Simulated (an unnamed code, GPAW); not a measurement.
# A 8-layer slab of Pt(111): simulated STM images, part 3 of 4

What would a tunnelling microscope show on a 8-layer slab of Pt(111)?

GPAW 26.7.0 and the unnamed code; unnamed-code plane waves; slab in vacuum with a dipole correction, relaxation (the session's first sound run).

So far, upper work function (eV): step 2 (relaxation, PBE) 5.70; step 3 (the slab's potential, PBE, GPAW) 5.67.

## (4) A second plane-wave code

A second program with its own datasets checks the number independently.

This step: unnamed-code plane waves; slab in vacuum with a dipole correction (unnamed code).

The input, input.yaml:

```yaml
crystal:
  lattice:
    - [2.7718585823, 0.0, 0.0]
    - [1.3859292911, 2.4004999479, 0.0]
    - [0.0, 0.0, 31.8424913866]
  atoms:
    - { symbol: Pt, position: [0.6666666667, 0.6666666667, 0.2512366229] }
    - { symbol: Pt, position: [0.0, 0.0, 0.3223118735] }
    - { symbol: Pt, position: [0.3333333333, 0.3333333333, 0.3933871241] }
    - { symbol: Pt, position: [0.6666666667, 0.6666666667, 0.4644623747] }
    - { symbol: Pt, position: [0.0, 0.0, 0.5376587153] }
    - { symbol: Pt, position: [0.3333333333, 0.3333333333, 0.6106535098] }
    - { symbol: Pt, position: [0.6666666667, 0.6666666667, 0.6835691457] }
    - { symbol: Pt, position: [0.0, 0.0, 0.7573235774] }
kpoints:
  mp_grid: { grid: [13, 13, 1] }
hamiltonian:
  xc: pbe
scf:
  occupations: { method: fermi_dirac, width: 0.1 }
efield:
  axis: 3
  dipole_correction: true
  ramp_width: 0.05
output:
  forces: true
  band_densities:
    - { e_range: [-2.0, 0] }
    - { e_range: [-1.0, 0] }
    - { e_range: [0, 1.5] }
  write_potential: true
  write_density: true
  volumetric_format: npy
  elf: true
```

Started as:

```
dft run input.yaml --threads 4 --pin off --max-ram 8192MiB --backend cpu --events-out ev --progress --plain --runs-dir out
```

Numbers of over 12 decimals in the logs are rounded to 6 here.

The program printed:

```text
[...]
Crystal: 8 atoms, lattice volume = 211.875 Å³
Basis set: ecut = 420 eV, 4151 PW (Γ), exchange–correlation on 40×40×432 points (8 copies of the dense FFT grid, shifted against one another)
Bands: 87, of which v1, the nominal top of the filled ones, is band 72 counted from 1 (71 counted from 0)
Symmetry: 6 space group operations
[...]
k-points: 21 of 169 (time reversal used)
[...]
SCF iter   1: F=—  HF=-100183.177142 eV  |F-HF|=—  |Δ(HF+E_count)|=         —  Δρ=1.69e-2  dr2=1.66e1  ethr=1.77e-3  p=-0.001 e·Å  D=-6.38e-4 V/Å  ΔV_dip=0.02 eV  dr2_dipole=1.12e0  V_vac-E_F(+/−)=5.14/5.12 eV  ⟨swp⟩=7.4  Hψ=7652  notcnv=0  defer=29
[...]
SCF iter  10: F=-100183.082489 eV  HF=-100183.082489 eV  |F-HF|=1.70e-8  |Δ(HF+E_count)|=   7.47e-8  Δρ=2.31e-6  dr2=4.86e-8  ethr=6.94e-11  p=-0.002 e·Å  D=-1.65e-3 V/Å  ΔV_dip=0.05 eV  dr2_dipole=1.24e-9  V_vac-E_F(+/−)=5.70/5.65 eV  ⟨swp⟩=19.2  Hψ=15634  notcnv=0
SCF 1 converged in 10 iterations: F = -100183.082489 eV  dr2 = 4.86e-8
[...]
NSCF: frozen V_eff on 4 k-points
efield: sawtooth ramp at fractional position 0.9793 (kept from the solve that this one continues, or follows in the run), width 0.0500; the density the first Hamiltonian is built on has a dipole p = -0.002 e·Å; the dipole correction subtracts the counter field D = -1.65e-3 V/Å, which shifts the + side's vacuum level by +0.05 eV against the − side's; the planar-averaged density in the ramp window peaks in size at 2.5e-6 e/Å³
[...]
SCF converged after 10 iterations
Free energy (F): -100183.082489 eV
[...]
Internal energy: -100182.606156 eV  (E = F + TS)
E sigma→0 (E₀):  -100182.844323 eV
Entropy (-TS):   -0.476334 eV (-59.542 meV/atom)
Fermi energy:    10.840732 eV
Dipole field:    D = -0.001609 V/Å  (p = -0.001884 e·Å, saw-weighted, corrected)
Work function:   Φ+ = 5.6981 eV   Φ− = 5.6469 eV
[...]
--- Forces (eV/Å), atoms counted from 1 ---
  atom   1  Pt    -0.00000000     0.00000000    -0.56266918
  atom   2  Pt     0.00000000    -0.00000000     0.19677997
  atom   3  Pt    -0.00000000    -0.00000000    -0.02110575
  atom   4  Pt     0.00000000    -0.00000000     0.38337477
  atom   5  Pt    -0.00000000    -0.00000000     0.00260971
  atom   6  Pt     0.00000000     0.00000000    -0.00179351
  atom   7  Pt    -0.00000000     0.00000000     0.00102524
  atom   8  Pt    -0.00000000     0.00000000     0.00178819
  max |Σ_I F_I| component: 9.44e-6 eV/Å
--- Band table (eV; the first three rows and the last of 21) ---
  k-point 0: bands = [... 68 lower, 9.3536, 9.5983, 9.5983, 9.9708, 9.9708, 10.3576, 10.3576, 10.6927, ... 11 higher]
  k-point 1: bands = [... 68 lower, 9.3938, 9.6143, 9.6417, 9.8352, 9.9770, 9.9879, 10.3630, 10.4294, ... 11 higher]
  k-point 2: bands = [... 68 lower, 9.2633, 9.3906, 9.6380, 9.6782, 9.9839, 10.2817, 10.3699, 10.7177, ... 11 higher]
  k-point 20: bands = [... 68 lower, 10.5855, 10.6167, 10.6825, 10.8341, 14.6075, 14.9924, 15.5788, 15.9241, ... 11 higher]
--- Band densities, each state counted as filled ---
  window                                       electrons  max residual (eV)  cut levels
  e_range: [-2, 0]                             23.420118             5.1e-6           0
  e_range: [-1, 0]                             12.165680             3.2e-6           0
  e_range: [0, 1.5]                             7.763314             4.0e-4           0
```

Wall time 19 s (4 threads of Intel Xeon Platinum 8259CL at 2.50GHz (Skylake/Cascade Lake), shared host); peak memory 0.87 GiB; 72 s of CPU time.

Numbers from this step:

```yaml
upper_work_function: 5.698 eV
lower_work_function: 5.647 eV
dipole_along_the_normal: -0.001884 e·Å
dipole_field: -0.001609 V/Å
corrugation_e_range_minus_2_0_3: 0.1071 Å
decay_e_range_minus_2_0: 1.389 Å⁻¹
apparent_barrier_e_range_minus_2_0: 7.350 eV, hbar² kappa² / 2m (holds the in-plane momentum too)
corrugation_e_range_minus_1_0_3: 0.1679 Å
decay_e_range_minus_1_0: 1.369 Å⁻¹
apparent_barrier_e_range_minus_1_0: 7.145 eV, hbar² kappa² / 2m (holds the in-plane momentum too)
corrugation_e_range_0_1p5_3: 0.09206 Å
decay_e_range_0_1p5: 1.142 Å⁻¹
apparent_barrier_e_range_0_1p5: 4.968 eV, hbar² kappa² / 2m (holds the in-plane momentum too)
```

The electrostatic potential energy of an electron (with the applied field's), less the Fermi level, planar mean oscillates, so the rows of the table below give means over windows of 2.36 Å about each position, cut where the curve ends. Its maxima inside the range that stand out by 2 % of the span (Å: eV): 9.1: -0.334, 11.4: -0.610, 13.7: -0.622, 15.9: 0.0421, 18.3: 0.0493, 20.6: 0.0217, 23.0: 0.444. Its minima: 8.0: -24.1, 10.3: -24.3, 12.5: -24.4, 14.7: -24.3, 17.1: -24.3, 19.5: -24.4, 21.8: -24.2, 24.2: -23.9.

Table of electrostatic potential energy of an electron (with the applied field's), less the Fermi level, planar mean by z; means over each step:

```csv
z (Å),"electrostatic potential energy of an electron (with the applied field's), less the Fermi level, planar mean (eV)"
1.18,5.65
3.54,5.65
5.90,4.76
8.26,-11.5
10.62,-12.0
12.98,-12.1
15.34,-11.8
17.70,-11.8
20.06,-11.8
22.42,-11.5
24.78,-8.46
27.14,5.64
29.50,5.70
```

The valence density, planar mean oscillates, so the rows of the table below give means over windows of 2.36 Å about each position, cut where the curve ends. Its maxima inside the range that stand out by 2 % of the span (Å: e/Å³): 8.0: 2.31, 10.3: 2.32, 12.5: 2.35, 14.7: 2.33, 17.1: 2.33, 19.5: 2.34, 21.8: 2.32, 24.2: 2.30. Its minima: 9.1: 0.324, 11.4: 0.326, 13.7: 0.328, 15.9: 0.294, 18.3: 0.296, 20.6: 0.297, 23.0: 0.291.

Table of valence density, planar mean by z; means over each step:

```csv
z (Å),"valence density, planar mean (e/Å³)"
3.54,4.7e-5
5.90,0.0421
8.26,1.16
10.62,1.17
12.98,1.18
15.34,1.16
17.70,1.16
20.06,1.16
22.42,1.15
24.78,0.985
27.14,0.00275
29.50,3.3e-6
```

E_range_-2_0. Planar mean of the window's density against height over the top atom:

```csv
height over the top atom (Å),planar mean of the window's density (e/Å³)
1.50,0.0282
1.70,0.0167
1.90,0.00975
2.30,0.00328
2.50,0.00191
2.70,0.00111
2.90,6.4e-4
3.30,2.1e-4
3.50,1.2e-4
3.70,7.1e-5
3.90,4.1e-5
4.30,1.3e-5
4.50,7.7e-6
4.70,4.4e-6
4.90,2.5e-6
5.30,8.2e-7
5.50,4.7e-7
5.70,2.7e-7
5.90,1.5e-7
6.30,5.1e-8
6.50,2.9e-8
6.70,1.7e-8
```

Density over a1 and a2. Constant height 3 Å over the top atom, window e_range_-2_0.

Values in units of 1e-4 e/Å³, 12 rows by 16 columns, each cell a mean:
```
5.8 5.8 5.7 5.5 5.3 5.0 4.8 4.6 4.5 4.5 4.6 4.8 5.1 5.3 5.5 5.7
5.6 5.7 5.6 5.5 5.3 5.1 4.9 4.7 4.5 4.5 4.5 4.6 4.8 5.1 5.3 5.5
5.3 5.4 5.4 5.4 5.2 5.1 4.9 4.7 4.5 4.4 4.4 4.5 4.6 4.8 5.0 5.1
4.9 5.0 5.1 5.1 5.0 4.9 4.8 4.7 4.5 4.4 4.4 4.4 4.4 4.5 4.7 4.8
4.7 4.8 4.8 4.8 4.8 4.8 4.7 4.6 4.5 4.5 4.4 4.4 4.4 4.5 4.5 4.6
4.6 4.6 4.6 4.6 4.6 4.6 4.6 4.6 4.5 4.5 4.5 4.5 4.5 4.5 4.5 4.5
4.6 4.6 4.5 4.5 4.5 4.5 4.5 4.5 4.6 4.6 4.7 4.7 4.7 4.7 4.7 4.7
4.8 4.7 4.6 4.5 4.4 4.4 4.4 4.5 4.6 4.7 4.8 4.9 5.0 5.0 5.0 4.9
5.1 5.0 4.8 4.7 4.5 4.4 4.4 4.5 4.6 4.7 4.9 5.0 5.2 5.3 5.3 5.2
5.5 5.3 5.1 4.9 4.7 4.6 4.5 4.5 4.6 4.7 4.9 5.1 5.3 5.5 5.6 5.6
5.7 5.6 5.4 5.2 4.9 4.7 4.6 4.5 4.6 4.7 4.9 5.1 5.4 5.6 5.7 5.8
5.9 5.8 5.6 5.4 5.1 4.9 4.7 4.6 4.6 4.6 4.8 5.0 5.3 5.5 5.7 5.8
```
Columns: a1 from 0 to 0.95; rows upwards: a2 from 0 to 0.95.

Tip height over the top atom over a1 and a2. Constant current at the density 4.882e-04 e/Å^3, window e_range_-2_0.

Ten even steps from '0' (2.96 Å) to '9' (3.06 Å):
```
99987654211112456789
99987654321112345678
88887654321001234567
77877654321000123456
66666654321000012345
45555544321000001234
34444443221000000122
22333332211000000011
11222222111100000011
11111111111111111111
11110000111112222221
21110000011122333332
32210000001223444444
44321000001234455555
65432100001234566666
76543210001234567777
87654321111234567888
98865432111234568899
99876542111124567899
99987643211123467899
```
Columns: a1 from 0 to 0.95; rows upwards: a2 from 0 to 0.95.

E_range_-1_0. The planar mean of the window's density by height over the top atom:

height over the top atom (Å), log10 planar mean of the window's density (e/Å³) and a bar from the least value:
```
     1.50       -1.8 ##############################
     1.70       -2.1 #############################
     1.90       -2.3 ############################
     2.10       -2.5 ###########################
     2.30       -2.8 #########################
     2.50       -3.0 ########################
     2.70       -3.2 #######################
     2.90       -3.5 ######################
     3.10       -3.7 #####################
     3.30       -4.0 ####################
     3.50       -4.2 ###################
     3.70       -4.4 #################
     3.90       -4.7 ################
     4.10       -4.9 ###############
     4.30       -5.1 ##############
     4.50       -5.4 #############
     4.70       -5.6 ############
     4.90       -5.9 ##########
     5.10       -6.1 #########
     5.30       -6.3 ########
     5.50       -6.6 #######
     5.70       -6.8 ######
     5.90       -7.0 #####
     6.10       -7.3 ###
     6.30       -7.5 ##
     6.50       -7.8 #
     6.70       -8.0
```

Density over a1 and a2. Constant height 3 Å over the top atom, window e_range_-1_0.

Ten even steps from '_' (2.10 × 1e-4 e/Å³) to '@' (3.35 × 1e-4 e/Å³):
```
@@@@@@%%##**==--::........::--==**##%%@@
@@@@@@%%##**++--::....__....::--++**##%%
%%%%%%%%##**++--::....____....::--++**##
**######****++--::....______....::--++**
++********++==--::....________....::--==
====++++++====--::....__________....::--
::------------::::....____________....::
..::::::::::::::......______________....
......................________________..
........................................
....________________....................
......______________......::::::::::::::
::::....____________....::::------------
==--::....__________....::--====++++++==
++==--::....________....::--==++********
****++--::....______....::--++****######
%%##**++--::....____....::--++**##%%%%%%
@@%%##**++--::....__....::--++**##%%@@@@
@@@@%%##**==--::........::--==**##%%@@@@
@@@@@@%%**++==::..........::==++**%%@@@@
```
Columns: a1 from 0 to 0.95; rows upwards: a2 from 0 to 0.95.

Tip height over the top atom over a1 and a2. Constant current at the density 2.512e-04 e/Å^3, window e_range_-1_0.

Ten even steps from '0' (2.93 Å) to '9' (3.10 Å):
```
99988654321123456889
99988764321112346788
88888764321111234678
78887664321000123466
66776654321000012345
55666554321000001234
34444443321000000123
23333333221100000112
12222222211110000111
11111111111111111111
11110000111122222222
22110000011223333333
33210000001233444444
54321000001234556665
65432100001234566776
76643210001234667888
88764321111234678888
98876432111234678899
99886543211234568899
99987653211123567899
```
Columns: a1 from 0 to 0.95; rows upwards: a2 from 0 to 0.95.

E_range_0_1.5. The planar mean of the window's density by height over the top atom:

height over the top atom (Å), log10 planar mean of the window's density (e/Å³) and a bar from the least value:
```
     1.50       -1.9 ##############################
     1.70       -2.1 #############################
     1.90       -2.2 ############################
     2.10       -2.4 ###########################
     2.30       -2.6 ##########################
     2.50       -2.8 #########################
     2.70       -3.0 ########################
     2.90       -3.2 #######################
     3.10       -3.4 #####################
     3.30       -3.6 ####################
     3.50       -3.7 ###################
     3.70       -3.9 ##################
     3.90       -4.1 #################
     4.10       -4.3 ################
     4.30       -4.5 ##############
     4.50       -4.7 #############
     4.70       -4.9 ############
     4.90       -5.1 ###########
     5.10       -5.3 ##########
     5.30       -5.5 ########
     5.50       -5.7 #######
     5.70       -6.0 ######
     5.90       -6.2 #####
     6.10       -6.4 ####
     6.30       -6.6 ##
     6.50       -6.7 #
     6.70       -6.9
```

(Continued in part 4 of 4.)

[Logs are printed without paths, hosts, clocks, repeated set-up lines and the standing remarks that a program may print on its own settings, such as how far it seeks lower states.]

[Hosts, paths, dates, database ids (printed as entryN), source tags and the programs' standing remarks are cut or masked in the printed files.]
